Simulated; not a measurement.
Records of electronic-structure calculations.

## The 1T-NiO2 bilayer (AA) under a gate

The cell holds 6 atoms: 4 O and 2 Ni. Cell: a = 2.812 Å, b = 2.812 Å, c = 43.254 Å, α = 90.0°, β = 90.0°, γ = 120.0°. Regions: layer 1: 1T-NiO2, 3 atoms (2 O and 1 Ni); layer 2: 1T-NiO2, 3 atoms (2 O and 1 Ni). Vacuum lies along c.

| Quantity | Value |
| --- | --- |
| method | plane-wave DFT, PBE-D3(BJ), built-in PAW (and 1 further level or step) |
| program | unnamed code |
| settings of one run | cutoff 420 eV, 66×66×1 k-mesh, Fermi-Dirac occupations, smearing width 0.02585 eV, 2 layers, stack 1T-NiO2 bilayer (AA), gates one, above, added electrons 0, PAW set soft 2, distance from the layer to a gate 4.5 Å |
| cost | 11 runs, 23 min in all on 4 threads of Intel Xeon Gold 6455B (Sapphire Rapids), shared host (the runs of this entry) |
| notes | This run has no spin polarisation, although Ni can carry a moment. The program’s warnings: xc potential rough in thin density. The main runs have no spin polarisation; a magnetic state could lie lower and would change these results. |
| gap with uncharged gates | 1.04 eV |
| gate voltage at 11×10¹³ holes per cm² | -8.49 V |
| gate voltage at 6×10¹³ electrons per cm² | +4.79 V |
| total capacitance near 9×10¹³ holes per cm² | 2.21 µF/cm² |

Putting 11×10¹³ holes per cm² on the layer takes -8.49 V on the gate; how far the Fermi level moves against the bands is taken for single layers without spin and with an even electron count alone. Between the first holes and the first electrons the voltage runs over 3.13 V: the drop across the plates for that charge, plus the way of the Fermi level through the region of the 1.04 eV gap. The zero of the voltage lies where the smearing puts the uncharged Fermi level.

[Hosts, paths, dates, database ids (printed as entryN), source tags and the programs' standing remarks are cut or masked in the printed files.]

[Maps of the electrostatic potential energy from the program leave out the sawtooth potential of an applied field or a dipole correction, so their vacuum need not be flat; planar profiles and work functions include it.]
